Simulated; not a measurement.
# Simulated STM of MoGe2N4, 3 layers, AA', part 2 of 3

Aim: Tersoff-Hamann images and vacuum spectra of MoGe2N4, 3 layers, AA'.

Plane-wave DFT, PBE-D3(BJ), built-in PAW (the session's first sound run).

So far. Step 2 (Relaxation): The lattice constant a goes from 3.020 to 2.998 Å.

**3. Band densities for the images**

This step: plane-wave DFT, PBE-D3(BJ), built-in PAW; Tersoff-Hamann images.

In the Tersoff-Hamann model the current follows the density of the states between the Fermi level and the bias, at the tip's place. That density is a faint tail, so the mesh is dense, empty bands are added and converged tightly, and narrow windows give the spectrum.

The cell differs from the one that the last finished run ended in (c 86.427 → 44.823 Å).

input.yaml

```yaml
crystal:
  lattice:
    - [2.9978475802, 0.0, 0.0]
    - [-1.4989237901, 2.5962121611, 0.0]
    - [0.0, 0.0, 44.8227695759]
  atoms:
    - { symbol: "N", position: [0.0, 0.0, 0.1896357606] }
    - { symbol: Ge, position: [0.3333333333, 0.6666666667, 0.2038549029] }
    - { symbol: "N", position: [0.3333333333, 0.6666666667, 0.2456932814] }
    - { symbol: Mo, position: [0.0, 0.0, 0.2727725938] }
    - { symbol: "N", position: [0.3333333333, 0.6666666667, 0.2998451253] }
    - { symbol: Ge, position: [0.3333333333, 0.6666666667, 0.3416514259] }
    - { symbol: "N", position: [0.0, 0.0, 0.3556687137] }
    - { symbol: "N", position: [0.3333333333, 0.6666666667, 0.4171099557] }
    - { symbol: Ge, position: [0.0, 0.0, 0.4311267456] }
    - { symbol: "N", position: [0.0, 0.0, 0.4729299564] }
    - { symbol: Mo, position: [0.3333333333, 0.6666666667, 0.5] }
    - { symbol: "N", position: [0.0, 0.0, 0.5270700436] }
    - { symbol: Ge, position: [0.0, 0.0, 0.5688732544] }
    - { symbol: "N", position: [0.3333333333, 0.6666666667, 0.5828900443] }
    - { symbol: "N", position: [0.0, 0.0, 0.6443312863] }
    - { symbol: Ge, position: [0.3333333333, 0.6666666667, 0.6583485741] }
    - { symbol: "N", position: [0.3333333333, 0.6666666667, 0.7001548747] }
    - { symbol: Mo, position: [0.0, 0.0, 0.7272274062] }
    - { symbol: "N", position: [0.3333333333, 0.6666666667, 0.7543067186] }
    - { symbol: Ge, position: [0.3333333333, 0.6666666667, 0.7961450971] }
    - { symbol: "N", position: [0.0, 0.0, 0.8103642394] }
kpoints:
  mp_grid: { grid: [24, 24, 1] }
hamiltonian:
  xc: pbe
  dispersion: d3bj
scf:
  occupations: { method: fermi_dirac, width: 0.05 }
  convergence: { dr2_threshold: 1.0e-09 }
  n_extra_bands: 31
efield:
  axis: 3
  dipole_correction: true
  ramp_position: 0.97
  ramp_width: 0.06
output:
  band_densities:
    - { e_range: [-1.0, 0] }
    - { e_range: [-1.5, 0] }
    - { e_range: [-2.5, 0] }
    - { e_range: [0, 1.0] }
    - { e_range: [0, 1.5] }
    - { e_range: [0, 2.5] }
    - { e_range: [-3.0, -2.8] }
    - { e_range: [-2.8, -2.6] }
    - { e_range: [-2.6, -2.4] }
    - { e_range: [-2.4, -2.2] }
    - { e_range: [-2.2, -2.0] }
    - { e_range: [-2.0, -1.8] }
    - { e_range: [-1.8, -1.6] }
    - { e_range: [-1.6, -1.4] }
    - { e_range: [-1.4, -1.2] }
    - { e_range: [-1.2, -1.0] }
    - { e_range: [-1.0, -0.8] }
    - { e_range: [-0.8, -0.6] }
    - { e_range: [-0.6, -0.4] }
    - { e_range: [-0.4, -0.2] }
    - { e_range: [-0.2, 0.0] }
    - { e_range: [0.0, 0.2] }
    - { e_range: [0.2, 0.4] }
    - { e_range: [0.4, 0.6] }
    - { e_range: [0.6, 0.8] }
    - { e_range: [0.8, 1.0] }
    - { e_range: [1.0, 1.2] }
    - { e_range: [1.2, 1.4] }
    - { e_range: [1.4, 1.6] }
    - { e_range: [1.6, 1.8] }
    - { e_range: [1.8, 2.0] }
    - { e_range: [2.0, 2.2] }
    - { e_range: [2.2, 2.4] }
    - { e_range: [2.4, 2.6] }
    - { e_range: [2.6, 2.8] }
    - { e_range: [2.8, 3.0] }
  band_residual_tolerance: 0.0001
  dos: { projected: true, e_range: [-5, 4] }
  write_potential: true
  write_density: true
  volumetric_format: npy
```

Command:

```
dft run input.yaml --threads 4 --pin off --max-ram 6144MiB --backend cpu --events-out ev --progress --plain --runs-dir out
```

Numbers of over 12 decimals in the logs are rounded to 6 here.

What it wrote:

```text
[...]
Crystal: 21 atoms, lattice volume = 348.858 Å³
Basis set: ecut = 420 eV, 6605 PW (Γ)
Bands: 124, of which v1, the nominal top of the filled ones, is band 93 counted from 1 (92 counted from 0)
Symmetry: 6 space group operations
k-points: 61 of 576 (time reversal used)
[...]
SCF iter   1: F=—  HF=-45255.612737 eV  |F-HF|=—  |Δ(HF+E_count)|=         —  Δρ=4.72e-3  dr2=1.08e-1  ethr=1.77e-3  p=0.000 e·Å  D=4.11e-13 V/Å  ΔV_dip=-0.00 eV  dr2_dipole=1.27e-7  V_vac-E_F(+/−)=5.30/5.30 eV  ⟨swp⟩=7.2  Hψ=30562  notcnv=0  defer=640
efield: sawtooth ramp at fractional position 0.9700 (set: `efield.ramp_position`, or a place that a band, a saddle search or an elastic batch's reference lends), width 0.0600; the density the first Hamiltonian is built on has a dipole p = 0.000 e·Å; the dipole correction subtracts the counter field D = 4.11e-13 V/Å, which shifts the + side's vacuum level by -0.00 eV against the − side's; the planar-averaged density in the ramp window peaks in size at 4.9e-5 e/Å³
[...]
SCF iter   2: F=—  HF=-45255.627777 eV  |F-HF|=—  |Δ(HF+E_count)|=   1.50e-2  Δρ=3.09e-3  dr2=6.08e-2  ethr=5.82e-5  p=0.000 e·Å  D=6.87e-5 V/Å  ΔV_dip=-0.00 eV  dr2_dipole=2.52e-7  V_vac-E_F(+/−)=4.86/4.87 eV  ⟨swp⟩=2.0  Hψ=14358  notcnv=0  defer=1330
[...]
SCF iter  12: F=-45255.627710 eV  HF=-45255.627710 eV  |F-HF|=4.37e-11  |Δ(HF+E_count)|=  2.91e-10  Δρ=2.67e-7  dr2=3.15e-10  ethr=1.00e-12  p=-0.000 e·Å  D=-1.34e-7 V/Å  ΔV_dip=0.00 eV  dr2_dipole=2.05e-12  V_vac-E_F(+/−)=4.98/4.98 eV  ⟨swp⟩=18.5  Hψ=35773  notcnv=0
SCF 1 converged in 12 iterations: F = -45255.627710 eV  dr2 = 3.15e-10
[...]
SCF converged after 12 iterations
Free energy (F): -45255.627710 eV
[...]
Internal energy: -45255.627708 eV  (E = F + TS)
E sigma→0 (E₀):  -45255.627709 eV
Entropy (-TS):   -0.000001 eV (-0.000 meV/atom)
Fermi energy:    7.418038 eV
Dipole field:    D = 0.000001 V/Å  (p = 0.000003 e·Å, saw-weighted, corrected)
Work function:   Φ+ = 4.9758 eV   Φ− = 4.9759 eV
Levels:          The Fermi level and band energies are counted from a zero that moves with the ramp; work functions are not
[...]
--- Band table (eV; the first three rows and the last of 61) ---
  k-point 0: bands = [... 89 lower, 5.3393, 6.5617, 6.7204, 6.8765, 8.9509, 8.9778, 9.0274, 9.0590, ... 27 higher]
  k-point 1: bands = [... 89 lower, 5.3544, 6.6059, 6.7433, 6.8788, 8.9469, 8.9647, 9.0082, 9.0102, ... 27 higher]
  k-point 2: bands = [... 89 lower, 5.3613, 6.6558, 6.7451, 6.8322, 8.8079, 8.8713, 8.9717, 9.0450, ... 27 higher]
  k-point 60: bands = [... 89 lower, 5.0017, 6.1326, 6.1366, 6.1387, 7.9454, 7.9476, 7.9476, 10.0036, ... 27 higher]
--- Band densities, each state counted as filled ---
  window                                       electrons  max residual (eV)  cut levels
  e_range: [-1, 0]                              0.572917             2.2e-6           0
  e_range: [-1.5, 0]                            1.656250             2.6e-6           0
  e_range: [-2.5, 0]                            6.986111             2.7e-6           0
  e_range: [0, 1]                               0.520833             2.8e-5           0
  e_range: [0, 1.5]                             2.583333             3.7e-5           0
  e_range: [0, 2.5]                            16.708333             3.8e-5           0
  e_range: [-3, -2.8]                           2.590278             2.3e-6           0
  e_range: [-2.8, -2.6]                         1.541667             2.7e-6           0
  e_range: [-2.6, -2.4]                         1.170139             2.7e-6           0
  e_range: [-2.4, -2.2]                         0.416667             2.4e-6           0
  e_range: [-2.2, -2]                           0.190972             1.4e-6           0
  e_range: [-2, -1.8]                           1.062500             2.6e-6           0
  e_range: [-1.8, -1.6]                         2.697917             2.7e-6           0
  e_range: [-1.6, -1.4]                         0.958333             2.7e-6           0
  e_range: [-1.4, -1.2]                         0.395833             2.6e-6           0
  e_range: [-1.2, -1]                           0.312500             1.3e-6           0
  e_range: [-1, -0.8]                           0.232639             1.9e-6           0
  e_range: [-0.8, -0.6]                         0.274306             2.2e-6           0
  e_range: [-0.6, -0.4]                         0.065972             1.6e-6           0
  e_range: [-0.4, -0.2]                         0.000000                  -           0
  e_range: [-0.2, 0]                            0.000000                  -           0
  e_range: [0, 0.2]                             0.000000                  -           0
  e_range: [0.2, 0.4]                           0.000000                  -           0
  e_range: [0.4, 0.6]                           0.020833             2.8e-5           0
  e_range: [0.6, 0.8]                           0.250000             2.6e-5           0
  e_range: [0.8, 1]                             0.250000             1.8e-5           0
  e_range: [1, 1.2]                             0.312500             2.6e-5           0
  e_range: [1.2, 1.4]                           0.708333             2.1e-5           0
  e_range: [1.4, 1.6]                           3.527778             3.8e-5           0
  e_range: [1.6, 1.8]                           1.524306             3.7e-5           0
  e_range: [1.8, 2]                             3.406250             3.4e-5           0
  e_range: [2, 2.2]                             3.885417             3.5e-5           0
  e_range: [2.2, 2.4]                           1.843750             3.5e-5           0
  e_range: [2.4, 2.6]                           1.791667             3.5e-5           0
  e_range: [2.6, 2.8]                           1.590278             3.3e-5           0
  e_range: [2.8, 3]                             1.430556             3.4e-5           0
```

Run time: 2.3 min. Hardware: 4 threads of Arm Neoverse V2, shared host; peak memory 3.1 GiB.

This step gave:

* dipole along the normal: 2.56e-6 e·Å
* decay constant at -1 V: 1.207 Å⁻¹
* decay constant at -1.5 V: 1.213 Å⁻¹
* decay constant at -2.5 V: 1.332 Å⁻¹
* decay constant at +1 V: 1.636 Å⁻¹
* decay constant at +1.5 V: 0.9935 Å⁻¹
* decay constant at +2.5 V: 1.000 Å⁻¹

Tip height over the top atom over a1 and a2. Constant current at the density 3.426e-09 e/Å^3, sample bias +1 V.

Ten even steps from '0' (3.25 Å) to '9' (3.68 Å):
```
001234566777777665432100
012345677788877765432100
123456778888887765432111
234567788999887765432111
345678899999988765432222
456778999999987765433233
567789999999987765433334
567889999999887655433345
677899999999877654433445
678899999998876654444456
778899999988776544444456
778889998887765544344556
777888888777655443344556
677778777766554433344556
667777776665544333344556
566666665554443333344455
555555555444433333344445
444444444444333333344444
333333333344444444443333
222222333344444444433332
111112233444555544433221
000112334455555554433211
000112345566666655432110
000123455667776655432100
```
Columns: a1 from 0 to 0.958; rows upwards: a2 from 0 to 0.958.

Tip height over the top atom over a1 and a2. Constant current at the density 1.651e-06 e/Å^3, sample bias -1.5 V.

Ten even steps from '_' (3.484 Å) to '@' (3.526 Å):
```
@@@@@@%%##**++==--::........::--==++**##%%@@@@@@
@@@@%%##**++==--::::......::::--==++**##%%@@@@@@
%%%%##**++++==--::........::--==++++**##%%%%@@@@
%%##**++++==--::..........::--==++++**##%%%%%%%%
##**++++==--::....____....::--==++++**##########
++++====--::....______....::--====++++**********
++==----::....________....::----==++++++++++++++
----::::....__________....::::----==============
::::::....____________....::::::----------------
::........__________........::::::::::::::::::::
................................................
................................................
....::::::::::::::::........________________....
::::::----------::::::....__________________....
::----========----::::....________________....::
--====++++++====----::....______________....::--
++++++++++++++++==--::....____________....::--==
++**********++++==--::....__________....::--==++
############**++==--::....________....::--==++**
%%%%%%%%%%##**++==--::....______....::--==++**##
%%@@@@%%%%##**++==--::....____....::--==++**##%%
@@@@@@@@%%##**++==--::..........::--==++**##%%@@
@@@@@@@@%%##**++==--::........::--==++**##%%@@@@
@@@@@@%%%%##++++--::::......::::--++++##%%%%@@@@
```
Columns: a1 from 0 to 0.958; rows upwards: a2 from 0 to 0.958.

Tip height over the top atom over a1 and a2. Constant current at the density 1.550e-06 e/Å^3, sample bias -1 V.

Ten even steps from '0' (3.486 Å) to '9' (3.521 Å):
```
999876543221122345678999
998766433211123346678999
887665432211223456678899
776654322111223456677888
766543221111223456677777
654432211111223445666666
543322111111223345555555
333221111111223334444444
322211111111222333333333
221111111111122222222222
111111111111111111111111
111222222211111111111111
122222222221111100001111
223333333221110000000111
333444433321110000001112
344555443321100000001123
556666554321100000011234
666666654321100000112345
777777654321100001123456
788877654321110111234567
899887654321111112345678
999987654321111123456789
999987654321111234567899
999877653321112335677899
```
Columns: a1 from 0 to 0.958; rows upwards: a2 from 0 to 0.958.

Tip height over the top atom over a1 and a2. Constant current at the density 4.479e-06 e/Å^3, sample bias -2.5 V.

Ten even steps from '_' (3.463 Å) to '@' (3.547 Å):
```
@@@@@@%%##**++====--::::::::--====++**##%%@@@@@@
@@@@%%####**++==--::::::::::--==++**####%%@@@@@@
%%%%####**++==----::::::::----==++**####%%%%@@@@
%%####**++====--::::::::::--====++**####%%%%%%%%
##****++====--::::::::::::--====++****##########
**++++====--::::::::::::::--====++++****######**
++====----::::::::::::::::----====++++++****++++
====----::::::::::::::::::----========++++++====
----::::::::::::::::::::::::--------========----
::::::::::::::::::::::::::::::::::----------::::
::::::::::::::::::::::::::::::::::::::::::::::::
::::::::::::::::::::::::::::..................::
::::::------------::::::::......________......::
::------======------::::....______________....::
--================--::::....____________....::::
====++++++++++====--::::..______________..::::--
++++********++++==----::..____________..::----==
****######****++====--::..__________..::--====++
############**++++==--::..________..::--==++++**
%%%%%%%%%%####**++==--::....__....::--==++**####
%%@@@@%%%%####**++==--::........::--==++**####%%
@@@@@@@@%%####++==--::::......::::--==++####%%@@
@@@@@@@@%%##**++==--::::::::::::--==++**##%%@@@@
@@@@@@%%%%##**++==--::::::::::--==++**##%%%%@@@@
```
Columns: a1 from 0 to 0.958; rows upwards: a2 from 0 to 0.958.

Density over a1 and a2. Constant height 3.5 Å over the top atom, sample bias -2.5 V.

Values in units of 1e-6 e/Å³, 12 rows by 16 columns, each cell a mean:
```
5.1 5.0 4.9 4.7 4.6 4.5 4.3 4.3 4.3 4.4 4.5 4.6 4.8 4.9 5.0 5.1
4.9 4.8 4.7 4.6 4.5 4.4 4.3 4.3 4.3 4.4 4.6 4.7 4.8 4.9 5.0 5.0
4.7 4.6 4.5 4.4 4.4 4.3 4.3 4.3 4.4 4.4 4.5 4.6 4.7 4.8 4.8 4.8
4.5 4.5 4.4 4.3 4.3 4.3 4.3 4.3 4.3 4.4 4.5 4.5 4.6 4.6 4.6 4.6
4.4 4.3 4.3 4.3 4.3 4.3 4.3 4.3 4.3 4.3 4.4 4.4 4.4 4.4 4.4 4.4
4.3 4.3 4.3 4.3 4.3 4.3 4.3 4.3 4.3 4.3 4.2 4.2 4.2 4.2 4.2 4.3
4.3 4.4 4.4 4.4 4.4 4.4 4.3 4.3 4.2 4.2 4.1 4.1 4.1 4.2 4.2 4.3
4.5 4.5 4.6 4.6 4.5 4.5 4.4 4.3 4.2 4.1 4.1 4.1 4.1 4.2 4.3 4.4
4.7 4.7 4.7 4.7 4.6 4.5 4.4 4.3 4.2 4.1 4.1 4.1 4.2 4.3 4.4 4.5
4.9 4.9 4.9 4.8 4.7 4.6 4.4 4.3 4.2 4.1 4.2 4.2 4.3 4.5 4.6 4.8
5.0 5.0 5.0 4.9 4.7 4.6 4.4 4.3 4.2 4.2 4.3 4.4 4.5 4.7 4.8 4.9
5.1 5.1 5.0 4.8 4.7 4.5 4.4 4.3 4.3 4.3 4.4 4.5 4.7 4.8 5.0 5.1
```
Columns: a1 from 0 to 0.958; rows upwards: a2 from 0 to 0.958.

The local density of states 4 A over the top atom by energy, zero at the Fermi level of the run, which the smearing sets inside the gap; values in e/(Å³ eV):

| energy (eV) | mean over the cell | over N (atom 21) | over Ge (atom 20) |
| --- | --- | --- | --- |
| -2.90 | 1.2e-6 | 2.0e-6 | 8.3e-7 |
| -2.70 | 1.4e-6 | 1.9e-6 | 1.2e-6 |
| -2.30 | 1.8e-6 | 1.9e-6 | 1.7e-6 |
| -2.10 | 7.8e-7 | 8.1e-7 | 7.6e-7 |
| -1.70 | 1.5e-7 | 2.0e-7 | 1.7e-7 |
| -1.50 | 1.4e-8 | 2.8e-8 | 1.2e-8 |
| -1.30 | 1.3e-8 | 1.8e-8 | 1.0e-8 |
| -0.90 | 5.2e-7 | 5.4e-7 | 5.1e-7 |
| -0.70 | 1.5e-6 | 1.6e-6 | 1.5e-6 |
| -0.50 | 2.7e-7 | 2.8e-7 | 2.7e-7 |
| -0.10 | 0 | 0 | 0 |
| 0.10 | 0 | 0 | 0 |
| 0.50 | 6.9e-11 | 2.1e-10 | 1.9e-14 |
| 0.70 | 1.5e-9 | 1.1e-9 | 2.4e-9 |
| 0.90 | 1.8e-9 | 1.6e-10 | 3.5e-9 |
| 1.30 | 4.1e-6 | 4.2e-6 | 4.1e-6 |
| 1.50 | 5.0e-5 | 5.2e-5 | 5.0e-5 |
| 1.70 | 2.1e-5 | 2.2e-5 | 2.1e-5 |
| 2.10 | 7.8e-6 | 8.5e-6 | 7.7e-6 |
| 2.30 | 5.1e-6 | 5.6e-6 | 5.0e-6 |
| 2.70 | 1.6e-5 | 1.6e-5 | 1.6e-5 |
| 2.90 | 1.7e-5 | 1.7e-5 | 1.8e-5 |

States from -2.5 to 0 eV. Table of planar mean of the window's density by height over the top atom:

| height over the top atom (Å) | planar mean of the window's density (e/Å³) |
| --- | --- |
| 1.50 | 8.8e-4 |
| 1.75 | 4.5e-4 |
| 2.00 | 2.4e-4 |
| 2.25 | 1.2e-4 |
| 2.50 | 6.4e-5 |
| 2.75 | 3.3e-5 |
| 3.00 | 1.7e-5 |
| 3.25 | 8.7e-6 |
| 3.50 | 4.5e-6 |
| 3.75 | 2.3e-6 |
| 4.00 | 1.2e-6 |
| 4.25 | 6.1e-7 |
| 4.50 | 3.1e-7 |
| 4.75 | 1.6e-7 |
| 5.00 | 8.3e-8 |
| 5.25 | 4.3e-8 |
| 5.50 | 2.2e-8 |
| 5.75 | 1.2e-8 |
| 6.00 | 6.0e-9 |
| 6.25 | 3.1e-9 |
| 6.50 | 1.6e-9 |
| 6.75 | 8.7e-10 |
| 7.00 | 4.6e-10 |

Projected DOS per atom over height of the atomic layer and energy from the Fermi level. Layers: N Ge N Mo N Ge N N Ge N Mo N Ge N N Ge N Mo N Ge N from below.

Values in states/eV, 12 rows by 16 columns, each cell a mean:
```
0.32 0.46 0.95 0.48 0.39 0.27 0.45 0.71 0.71 0.45 0.27 0.39 0.48 0.95 0.46 0.32
0.22 0.27 0.64 0.27 0.25 0.19 0.28 0.44 0.44 0.28 0.19 0.25 0.27 0.64 0.27 0.22
0.22 0.35 1.87 0.53 0.27 0.22 0.32 1.23 1.23 0.32 0.22 0.27 0.53 1.87 0.35 0.22
0.20 0.23 1.00 0.26 0.17 0.17 0.19 0.63 0.63 0.19 0.17 0.17 0.26 1.00 0.23 0.20
0.00 0.01 0.13 0.02 0.00 0.00 0.00 0.08 0.08 0.00 0.00 0.00 0.02 0.13 0.01 0.00
0.00 0.00 0.00 0.00 0.00 0.00 0.00 0.00 0.00 0.00 0.00 0.00 0.00 0.00 0.00 0.00
0.02 0.02 0.20 0.04 0.02 0.03 0.02 0.12 0.12 0.02 0.03 0.02 0.04 0.20 0.02 0.02
0.04 0.08 1.33 0.21 0.03 0.05 0.04 0.78 0.78 0.04 0.05 0.03 0.21 1.33 0.08 0.04
0.23 0.14 0.10 0.22 0.16 0.37 0.08 0.19 0.19 0.08 0.37 0.16 0.22 0.10 0.14 0.23
0.90 0.49 0.58 0.76 0.47 1.04 0.28 0.78 0.78 0.28 1.04 0.47 0.76 0.58 0.49 0.90
0.76 0.63 0.83 0.93 0.46 0.87 0.34 0.94 0.94 0.34 0.87 0.46 0.93 0.83 0.63 0.76
0.42 0.27 0.52 0.39 0.29 0.53 0.21 0.50 0.50 0.21 0.53 0.29 0.39 0.52 0.27 0.42
```
Columns: height of the atomic layer (Å) from 8.5 to 36.3 (not evenly spaced); rows upwards: energy from the Fermi level (eV) from -4.97 to 3.92.

Band density in the ca plane at fractional y = 0.667, with atoms of Ge and N and Mo within 0.2 Å of it.

Values in units of 1e-2 Å⁻³, 5 rows by 16 columns, each cell a mean:
```
0.0 0.0 0.0 0.0 0.0 0.0 0.0 0.1 0.9 0.2 0.1 0.0 0.1 0.0 0.0 0.0
0.0 0.0 0.0 0.0 0.0 0.0 0.1 0.1 0.5 0.2 0.1 0.0 0.0 0.0 0.0 0.0
0.0 0.0 0.0 0.0 0.0 0.1 0.5 0.7 0.1 0.4 0.8 0.2 0.0 0.0 0.2 0.7
0.0 0.0 0.0 0.0 0.0 0.0 0.6 1.2 0.1 0.6 1.3 0.2 0.0 0.0 0.3 1.2
0.0 0.0 0.0 0.0 0.0 0.0 0.1 0.2 0.3 0.1 0.2 0.1 0.0 0.0 0.1 0.1
```
Columns run along c (16.0 Å, from fractional 0.08 to 0.44 of the cell), rows up along a (3.0 Å). Atoms in or near the plane, at fractional coordinates: Ge at (0.20, 0.33), N at (0.25, 0.33), N at (0.30, 0.33), Ge at (0.34, 0.33), N at (0.42, 0.33).

(Continued in part 3 of 3.)

[Logs are printed without paths, hosts, clocks, repeated set-up lines and the standing remarks that a program may print on its own settings, such as how far it seeks lower states.]

[Hosts, paths, dates, database ids (printed as entryN), source tags and the programs' standing remarks are cut or masked in the printed files.]
